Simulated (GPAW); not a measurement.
# Calculated records

```json
{"subject": "How the form of the self-energy moves the gap of WO2 (2H monolayer)", "lattice_ang": [[2.7825, -0.0, 0.0], [-1.3912, 2.4097, 0.0], [0.0, 0.0, 13.9]], "atoms": [["W", 0.3333, 0.6667, 0.5], ["O", 0.6667, 0.3333, 0.5872], ["O", 0.6667, 0.3333, 0.4128]], "method": "DFT, LDA, plane waves, PAW (and 3 further levels or steps)", "program": "GPAW 26.7.0", "settings_of_one_run": "cutoff 600 eV, GPAW PAW setups 1.2.1 data release, 9×9×1 k-mesh, nbands 161", "cost": "4 runs, 3.2 min in all on 8 MPI ranks of Arm Neoverse V1, shared host (the runs of this entry)", "notes": "The structure was relaxed with LDA. Limits: no spin-orbit coupling. Bands and cutoff are finite, so the gap is not at the basis limit. The miss can reach some tenths of an eV and take either sign; the mesh is an error of its own. The program warns of a poor linear fit in the extrapolation of some level, so the extrapolated values are rough.", "results": {"one_shot_hse06": "2.339 eV", "g0w0_extrapolated_in_the_cutoff": "2.912 eV", "one_shot_hartree_fock": "7.220 eV", "known_limits": "not at the basis limit; no spin-orbit coupling"}}
```

[Paths, hosts, dates, memory and timing lines, banners, echoed tables and standing remarks are left out of the program output.]

[Logs are printed without paths, hosts, clocks, repeated set-up lines and the standing remarks that a program may print on its own settings, such as how far it seeks lower states.]

[Runs of the session that timed out or met a known fault of the program may be left out.]

[Hosts, paths, dates, database ids (printed as entryN), source tags and the programs' standing remarks are cut or masked in the printed files.]
